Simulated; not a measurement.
# Simulated STM of Rh(110)-(2x1)-Mn, hollow site, part 3 of 3

Aim: Tersoff-Hamann images and vacuum spectra of Rh(110)-(2x1)-Mn, hollow site.

Plane-wave DFT, LDA, built-in PAW (the session's first sound run).

So far, work function, upper face (eV): step 2 (relaxing the slab) 4.23; step 3 (band densities for the images) 4.22.

## Step 4: The same run with other settings

Level of this step: plane-wave DFT, LDA, built-in PAW; Tersoff-Hamann images.

A run with a changed input: it repeats the earlier run that gave the images with kpoints.mp_grid.grid from [16, 12, 1] to [4, 3, 1]; its output block differs too.

input.yaml

```yaml
crystal:
  lattice:
    - [3.8, 0.0, 0.0]
    - [0.0, 5.374011537, 0.0]
    - [0.0, 0.0, 24.0464181861]
  atoms:
    - { symbol: Rh, position: [0.0, 0.0, 0.3534829983] }
    - { symbol: Rh, position: [0.0, 0.5, 0.3534829983] }
    - { symbol: Rh, position: [0.5, 0.25, 0.4093542252] }
    - { symbol: Rh, position: [0.5, 0.75, 0.4093542252] }
    - { symbol: Rh, position: [0.0, -0.000808809, 0.4601753855] }
    - { symbol: Rh, position: [0.0, 0.500808809, 0.4601753855] }
    - { symbol: Rh, position: [0.5, 0.25, 0.5175102378] }
    - { symbol: Rh, position: [0.5, 0.75, 0.520368318] }
    - { symbol: Rh, position: [0.0, 0.000897946, 0.5692795257] }
    - { symbol: Rh, position: [0.0, 0.499102054, 0.5692795257] }
    - { symbol: Mn, position: [0.5, 0.25, 0.6163684811], spin: 3.5 }
magnetization:
  spin_polarized: true
kpoints:
  mp_grid: { grid: [4, 3, 1] }
hamiltonian:
  xc: lda
scf:
  occupations: { method: fermi_dirac, width: 0.05 }
  convergence: { dr2_threshold: 1.0e-09 }
  n_extra_bands: 23
efield:
  axis: 3
  dipole_correction: true
  ramp_position: 0.97
  ramp_width: 0.06
output:
  band_densities: [{ e_range: [-0.5, 0] }, { e_range: [0, 0.5] }]
  write_potential: true
  write_density: true
  volumetric_format: npy
```

Run with:

```bash
$ dft run input.yaml --threads 4 --pin off --max-ram 6144MiB --backend cpu --events-out ev --progress --plain --runs-dir out
```

Numbers of over 12 decimals in the logs are rounded to 6 here.

The log of the run:

```text
[...]
Crystal: 11 atoms, lattice volume = 491.058 Å³
Basis set: ecut = 420 eV, 9545 PW (Γ)
Bands: 116, of which v1, the nominal top of the filled ones, is band 93 counted from 1 (92 counted from 0)
Symmetry: 4 space group operations
k-points: 6 of 12
[...]
Starting moments: Σ|m| = 3.5 μB on 1 of 11 sites
[...]
SCF iter   1: F=—  HF=-66625.483595 eV  |F-HF|=—  |Δ(HF+E_count)|=         —  Δρ=3.35e-2 (↑3.35e-2 ↓3.24e-2)  dr2=3.42e1  dr2_m=3.05e-1  M=3.602 μB ∫|m|=4.273 μB  β_m=1.00  ethr=3.10e-3  p=-0.000 e·Å  D=-2.61e-7 V/Å  ΔV_dip=0.00 eV  dr2_dipole=3.34e0  V_vac-E_F(+/−)=6.06/6.06 eV  ⟨swp⟩=8.6  Hψ=6246  notcnv=0  defer=19
[...]
SCF iter  18: F=-66619.531446 eV  HF=-66619.531446 eV  |F-HF|=1.31e-10  |Δ(HF+E_count)|=   3.56e-8  Δρ=1.07e-7 (↑1.01e-7 ↓1.07e-7)  dr2=1.94e-10  dr2_m=2.59e-11  M=3.471 μB ∫|m|=4.737 μB  ethr=1.00e-12  p=0.083 e·Å  D=3.06e-2 V/Å  ΔV_dip=-0.74 eV  dr2_dipole=1.49e-11  V_vac-E_F(+/−)=4.25/4.98 eV  ⟨swp⟩=2.9  Hψ=3888  notcnv=0
SCF 1 converged in 18 iterations: F = -66619.531446 eV  dr2 = 1.94e-10
[...]
SCF converged after 18 iterations
Magnetization: 3.4706 μB (94.2353 up, 90.7647 down)
Absolute magnetization: 4.7280 μB (∫|ρ↑−ρ↓|, with the PAW one-centre terms)
[...]
Per-site moments (μB) at R_I (Å): [(-0.070228, 1.058299), (-0.070228, 1.058299), (-0.106667, 1.072815), (-0.012170, 1.083297), (-0.00182428, 1.058299), (-0.00182428, 1.058299), (-0.025121, 0.980589), (-0.117831, 1.076561), (-0.023108, 1.066471), (-0.023108, 1.066471), (3.486552, 0.980589)]
Free energy (F): -66619.531446 eV
[...]
Internal energy: -66619.384103 eV  (E = F + TS)
E sigma→0 (E₀):  -66619.457775 eV
Entropy (-TS):   -0.147344 eV (-13.395 meV/atom)
Fermi energy:    3.428884 eV
Dipole field:    D = 0.030592 V/Å  (p = 0.083020 e·Å, saw-weighted, corrected)
Work function:   Φ+ = 4.2460 eV   Φ− = 4.9816 eV
[...]
--- Band table (eV; the first three rows and the last of 12) ---
  k-point 0 ↑: bands = [... 89 lower, 3.2234, 3.4105, 3.4175, 3.4938, 3.5023, 3.6383, 3.7915, 3.8812, ... 19 higher]
  k-point 1 ↑: bands = [... 89 lower, 2.9313, 2.9387, 3.0903, 3.1356, 3.2955, 3.3317, 3.6273, 3.6526, ... 19 higher]
  k-point 2 ↑: bands = [... 89 lower, 2.9408, 3.0068, 3.0962, 3.2255, 3.5285, 3.5555, 3.5870, 3.6319, ... 19 higher]
  k-point 5 ↓: bands = [... 89 lower, 2.9631, 3.0078, 3.3449, 3.4979, 3.6092, 3.7074, 3.7658, 3.9906, ... 19 higher]
--- Band densities, each state counted as filled ---
  window                                       electrons  max residual (eV)  cut levels
  e_range: [-0.5, 0]                 4.500000 + 3.416667             2.8e-6           0
  e_range: [0, 0.5]                  4.666667 + 4.500000             8.2e-6           0
```

It took 29 s on 4 threads of Intel Xeon Platinum 8375C at 2.90GHz (Ice Lake), shared host; peak memory 1.8 GiB; 1.8 min of CPU time.

| quantity | this run | earlier run | difference |
| --- | --- | --- | --- |
| work function, upper face (eV) | 4.246 | 4.215 | 0.031 |
| work function, lower face (eV) | 4.982 | 4.965 | 0.016 |
| dipole along the normal (e·Å) | 0.08302 | 0.08463 | -0.0016 |
| total moment (μB) | 3.471 | 3.358 | 0.11 |
| decay constant at -0.5 V (Å⁻¹) | 1.090 | 1.108 | -0.017 |
| corrugation at -0.5 V, setpoint from 3 Å (Å) | 0.7128 | 0.6335 | 0.079 |
| corrugation at -0.5 V, setpoint from 3 Å, polarised tip (Å) | 0.7811 | 0.6989 | 0.082 |
| decay constant at +0.5 V (Å⁻¹) | 1.096 | 1.085 | 0.011 |
| corrugation at +0.5 V, setpoint from 3 Å (Å) | 0.8352 | 0.9183 | -0.083 |

What moves beyond 0.01 in its unit (for the dipole 0.5 % and 5e-5 e·Å, for corrugations under 0.1 Å a tenth of their size): corrugation at +0.5 V, setpoint from 3 Å (-0.0831 Å), corrugation at -0.5 V, setpoint from 3 Å, polarised tip (+0.0822 Å), corrugation at -0.5 V, setpoint from 3 Å (+0.0793 Å), total moment (+0.113 μB) and dipole along the normal (-0.00161 e·Å), among others.

The change shows in the results, which are not taken further.

## Step 5: Varying the input

This step: plane-wave DFT, LDA, built-in PAW; Tersoff-Hamann images, but for the change named below.

Another changed input: it repeats the earlier run that gave the images with basis.xc_grid to 4, scf.eigensolver.kind to davidson, basis.precision to f64 and magnetization from spin_polarized: true removed; its output block differs too.

input.yaml, as its differences from that of step 4:

```diff
@@ -16,7 +16,5 @@
     - { symbol: Rh, position: [0.0, 0.499102054, 0.5692795257] }
-    - { symbol: Mn, position: [0.5, 0.25, 0.6163684811], spin: 3.5 }
-magnetization:
-  spin_polarized: true
+    - { symbol: Mn, position: [0.5, 0.25, 0.6163684811] }
 kpoints:
-  mp_grid: { grid: [4, 3, 1] }
+  mp_grid: { grid: [16, 12, 1] }
 hamiltonian:
@@ -27,2 +25,3 @@
   n_extra_bands: 23
+  eigensolver: { kind: davidson }
 efield:
@@ -37 +36,4 @@
   volumetric_format: npy
+basis:
+  xc_grid: 4
+  precision: f64
```

The log of the run:

```text
[...]
Crystal: 11 atoms, lattice volume = 491.058 Å³
Basis set: ecut = 420 eV, 9545 PW (Γ), exchange–correlation on 108×144×648 points (64 copies of the dense FFT grid, shifted against one another)
Bands: 116, of which v1, the nominal top of the filled ones, is band 93 counted from 1 (92 counted from 0)
Symmetry: 4 space group operations
[...]
k-points: 63 of 192
[...]
SCF iter   1: F=—  HF=-66618.362065 eV  |F-HF|=—  |Δ(HF+E_count)|=         —  Δρ=1.02e-2  dr2=1.54e0  ethr=1.77e-3  p=0.033 e·Å  D=1.23e-2 V/Å  ΔV_dip=-0.30 eV  dr2_dipole=4.24e-1  V_vac-E_F(+/−)=4.31/4.61 eV  ⟨swp⟩=15.3  Hψ=32361  notcnv=1
[...]
SCF iter  18: F=-66618.288807 eV  HF=-66618.288807 eV  |F-HF|=7.28e-10  |Δ(HF+E_count)|=   3.41e-9  Δρ=1.88e-7  dr2=4.38e-10  ethr=3.78e-12 (applied; sched 1.00e-12)  p=0.077 e·Å  D=2.84e-2 V/Å  ΔV_dip=-0.68 eV  dr2_dipole=1.14e-10  V_vac-E_F(+/−)=4.24/4.93 eV  ⟨swp⟩=2.2  Hψ=13519  notcnv=0
SCF 1 converged in 18 iterations: F = -66618.288807 eV  dr2 = 4.38e-10
[...]
SCF converged after 18 iterations
Free energy (F): -66618.288807 eV
[...]
Internal energy: -66618.108343 eV  (E = F + TS)
E sigma→0 (E₀):  -66618.198575 eV
Entropy (-TS):   -0.180463 eV (-16.406 meV/atom)
Fermi energy:    3.442820 eV
Dipole field:    D = 0.028384 V/Å  (p = 0.077027 e·Å, saw-weighted, corrected)
Work function:   Φ+ = 4.2428 eV   Φ− = 4.9254 eV
[...]
--- Band table (eV; the first three rows and the last of 63) ---
  k-point 0: bands = [... 89 lower, 3.3690, 3.4693, 3.5785, 3.7641, 3.7966, 3.8223, 3.8709, 3.9162, ... 19 higher]
  k-point 1: bands = [... 89 lower, 3.3434, 3.4728, 3.6386, 3.7188, 3.7406, 3.7703, 3.9268, 3.9583, ... 19 higher]
  k-point 2: bands = [... 89 lower, 3.2876, 3.4474, 3.6013, 3.6305, 3.7043, 3.7737, 3.8235, 3.9118, ... 19 higher]
  k-point 62: bands = [... 89 lower, 2.6513, 2.6615, 3.0676, 3.1264, 3.2283, 3.2725, 3.3996, 3.6019, ... 19 higher]
--- Band densities, each state counted as filled ---
  window                                       electrons  max residual (eV)  cut levels
  e_range: [-0.5, 0]                            9.208333             3.3e-6           0
  e_range: [0, 0.5]                            11.562500             4.6e-4           0
```

The job ended after 2.8 min (4 threads; peak memory 3.5 GiB).

| quantity | this run | earlier run | difference |
| --- | --- | --- | --- |
| work function, upper face (eV) | 4.243 | 4.215 | 0.028 |
| work function, lower face (eV) | 4.925 | 4.965 | -0.040 |
| dipole along the normal (e·Å) | 0.07703 | 0.08463 | -0.0076 |
| total moment (μB) | 0 | 3.358 | -3.4 |
| decay constant at -0.5 V (Å⁻¹) | 1.162 | 1.108 | 0.054 |
| corrugation at -0.5 V, setpoint from 3 Å (Å) | 0.5054 | 0.6335 | -0.13 |
| decay constant at +0.5 V (Å⁻¹) | 1.054 | 1.085 | -0.031 |
| corrugation at +0.5 V, setpoint from 3 Å (Å) | 0.9053 | 0.9183 | -0.013 |

What moves beyond 0.01 in its unit (for the dipole 0.5 % and 5e-5 e·Å, for corrugations under 0.1 Å a tenth of their size): total moment (-3.36 μB), dipole along the normal (-0.0076 e·Å), corrugation at -0.5 V, setpoint from 3 Å (-0.128 Å), decay constant at -0.5 V (+0.0541 Å⁻¹) and work function, lower face (-0.0398 eV), among others.

The change shows in the results, which are not taken further.

## Step 6: Outcome

| Property | Result |
| --- | --- |
| work function | 4.22 eV |
| filled states, sample bias -0.1 V, setpoint the mean density at 3 Å | corrugation 0.64 Å, highest over Mn |
| filled states, sample bias -0.1 V, setpoint the mean density at 5 Å | corrugation 0.26 Å, highest over Mn |
| filled states, sample bias -0.5 V, setpoint the mean density at 3 Å | corrugation 0.63 Å, highest over Mn |
| filled states, sample bias -0.5 V, setpoint the mean density at 5 Å | corrugation 0.25 Å, highest over Mn |
| filled states, sample bias -1 V, setpoint the mean density at 3 Å | corrugation 0.59 Å, highest over Mn |
| filled states, sample bias -1 V, setpoint the mean density at 5 Å | corrugation 0.25 Å, highest over Mn |
| empty states, sample bias +0.1 V, setpoint the mean density at 3 Å | corrugation 0.78 Å, highest over Mn |
| empty states, sample bias +0.1 V, setpoint the mean density at 5 Å | corrugation 0.31 Å, highest over Mn |
| empty states, sample bias +0.5 V, setpoint the mean density at 3 Å | corrugation 0.92 Å, highest over Mn |
| empty states, sample bias +0.5 V, setpoint the mean density at 5 Å | corrugation 0.45 Å, highest over Mn |
| empty states, sample bias +1 V, setpoint the mean density at 3 Å | corrugation 0.80 Å, highest over Mn |
| empty states, sample bias +1 V, setpoint the mean density at 5 Å | corrugation 0.39 Å, highest over Mn |

In words: The bright spots lie over Mn in the filled states and over Mn in the empty states, with corrugations from 0.25 to 0.92 Å. Between 3 and 5 Å the density falls as exp(−2κz) with κ from 1.07 to 1.14 Å⁻¹, so the current drops by a factor of 8.5 to 9.7 per ångström. A spin-polarised tip changes the corrugation; over all biases run the largest change is from 0.78 to 0.91 Å. Windows of 0.1 eV or less hold few states of the mesh, so their images are sensitive to sampling. The Tersoff-Hamann model takes an s-wave tip and leaves out forces between tip and sample. The in-plane cell was held at the value typed in, not relaxed. The magnetic order is the one reached from the typed start; other orders were not compared. Spin-orbit coupling is left out, which matters for the bands of elements this heavy.

[Logs are printed without paths, hosts, clocks, repeated set-up lines and the standing remarks that a program may print on its own settings, such as how far it seeks lower states.]

[Hosts, paths, dates, database ids (printed as entryN), source tags and the programs' standing remarks are cut or masked in the printed files.]
